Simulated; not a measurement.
# SiTe2 monolayer (2H): optical mode 6 A2'' against strain, fitted and tested on a withheld row

System: SiTe2 monolayer (2H), 1 Si and 2 Te in the cell. From the study “SiTe2 monolayer (2H) under uniaxial strain along a, the zigzag direction, with the width clamped”.

Method: DFT PBE, scalar-relativistic, plane waves, PAW; PAW set soft_1. Settings shared by all rows: cutoff 420 eV, 15×15×1 k-mesh. The width is clamped, so the contraction across the strain that a free sheet shows is left out. These are harmonic frequencies at zero temperature: anharmonic shifts, linewidths and thermal expansion are left out. Spin-orbit coupling is left out, which can matter for the heavy elements here. The starting cell was built on a prototype and not taken from a measurement. Only the zone centre was solved, so an instability at another wavevector cannot show here.

Optical modes are counted from below at rest and tracked from member to member by their patterns, and modes that stay within 0.3 cm⁻¹ of each other stand once; the cell is clamped and the atoms are relaxed; all runs use 15×15×1 k points and Methfessel-Paxton smearing of 0.2 eV.

The table, with one value held back:

```csv
strain (%),optical mode 6 A2'' (cm⁻¹)
-3,172.89
-2,?
-1,161.87
0,154.03
1,146.43
2,139.29
3,131.18
4,121.84
5,113.01
```

**Question.** Fit the rows given and predict the optical mode 6 A2'' at strain = -2 %.

**Law.** A mode that keeps its pattern shifts smoothly with strain, linearly at first; a cubic holds the slope and its change. In symbols, ω = c0 + c1 x + c2 x² + c3 x³, x in %, with optical mode 6 A2'' in cm⁻¹.

**Fit.** Least squares on 8 rows gives c0 = 154.398, c1 = -7.141, c2 = -0.28007 and c3 = 0.010728.

```csv
strain (%),computed,fit,computed − fit
-3,172.89,173.011,-0.121
-1,161.87,161.248,0.622
0,154.03,154.398,-0.368
1,146.43,146.988,-0.558
2,139.29,139.082,0.208
3,131.18,130.744,0.436
4,121.84,122.039,-0.199
5,113.01,113.032,-0.022
```

At zero strain the mode shifts by -7.14 cm⁻¹, or -4.63 %, for each percent of strain.

**Prediction.** At strain = -2 % the law predicts 167.474 cm⁻¹. The computed value is 167.80 cm⁻¹, 0.326 above the prediction (0.2 % of it). The row lies between fitted rows, so this is an interpolation. The miss is about equal to the rms residual of the fit, 0.374.

Wall times in the study that this comes from, which may hold more runs than are used here (PBE, SiTe2, 3 atoms, k-mesh 15×15×1, cutoff 420 eV), all on 4 threads of Arm Neoverse V2, shared host:

| run | runs | wall time |
| --- | --- | --- |
| cell relaxation | 2 | 28 to 37 s each |
| DFPT phonons | 9 | 70 s to 2.3 min each |
| relaxation of atoms | 8 | 48 to 61 s each |

[Logs are printed without paths, hosts, clocks, repeated set-up lines and the standing remarks that a program may print on its own settings, such as how far it seeks lower states.]

[Hosts, paths, dates, database ids (printed as entryN), source tags and the programs' standing remarks are cut or masked in the printed files.]
